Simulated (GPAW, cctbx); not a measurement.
## TiC under hydrostatic strain (PBE): the mean inner potential

Strain changes the phase that electron holography measures. Question: does V₀ of TiC scale with the atom density n, as it must for free atoms?

TiC (Fm-3m, 8 atoms in the cube) is run at 7 fixed lattice constants; settings at the smallest: PBE, 600 eV, 12×12×12 k-points, Fermi–Dirac width 0.1 eV. All densities: GPAW, PBE, all-electron density rebuilt from PAW, static atoms, no spin–orbit coupling; “free” means superposed spherical PBE atoms. V₀ of the crystal comes from an unrelaxed slab of 16 atoms, normal [001] (PBE, 500 eV, 4×4×1 k-points, Fermi–Dirac width 0.1 eV).

```
 a (Å)  n (atoms per 100 Å³)  V₀ free (V)  V₀ crystal (V)
4.1664                11.061        28.92           21.22
4.2879                10.147        26.53           19.68
4.3400                 9.786        25.58           19.06
4.3964                 9.415        24.61           18.43
4.4528                 9.061        23.69           17.81
4.5136                 8.700        22.74           17.18
```

**Problem.** Fit V₀ of the crystal against n and predict it at a = 4.2315 Å.

Take x = n − 9.8. Least squares by hand for V₀ = A + B·x, n = 6: Σx = -0.6300, Σy = 113.380, Σx² = 3.61507, Σxy = -5.835. B = (nΣxy − ΣxΣy)/(nΣx² − (Σx)²) = 1.710, A = (Σy − BΣx)/n = 19.076. Residuals: -0.01, +0.01, +0.01, +0.01, 0.00, -0.01 V.

At x = 0.759 the line gives 20.37 V.

The withheld run gives 20.38 V: the line misses by 0.00 V, on a range of 4.04 V across the series. Its full row: a (Å) 4.2315, n (atoms per 100 Å³) 10.559, V₀ free (V) 27.60, V₀ crystal (V) 20.38.

Free atoms give V₀ ∝ n exactly (2.614 V per unit of n). The crystal follows n^0.88, more slowly: compression draws the valence density in, which takes back part of the gain. Bonding and surfaces lower V₀ by 24 % at the largest cell and 27 % at the smallest. The slab's surface dipoles are part of these values.

Wall times in the study that this comes from, which may hold more runs than are used here (TiC), on shared hosts:

| program | run | level | atoms | k-mesh | cutoff | hardware | runs | wall time |
| --- | --- | --- | --- | --- | --- | --- | --- | --- |
| GPAW | SCF and density | PBE | 2 | 12×12×12 | 600 eV | 4 MPI ranks of Arm Neoverse N1 | 5 | 14 to 19 s each |
| cctbx | structure factors | – | – | – | – | 1 thread of Arm Neoverse N1 | 7 | 0.42 to 0.61 s each |
| GPAW | slab of the crystal | PBE | – | 4×4×1 | 500 eV | 4 MPI ranks of Arm Neoverse N1 | 7 | 1.9 to 2.2 min each |
| GPAW | SCF and density | PBE | 2 | 11×11×11 | 600 eV | 4 MPI ranks of Arm Neoverse N1 | 2 | 12 to 23 s each |

Each time is that of one step. Some steps read the files of earlier runs, which need not all be listed here.

[Logs are printed without paths, hosts, clocks, repeated set-up lines and the standing remarks that a program may print on its own settings, such as how far it seeks lower states.]
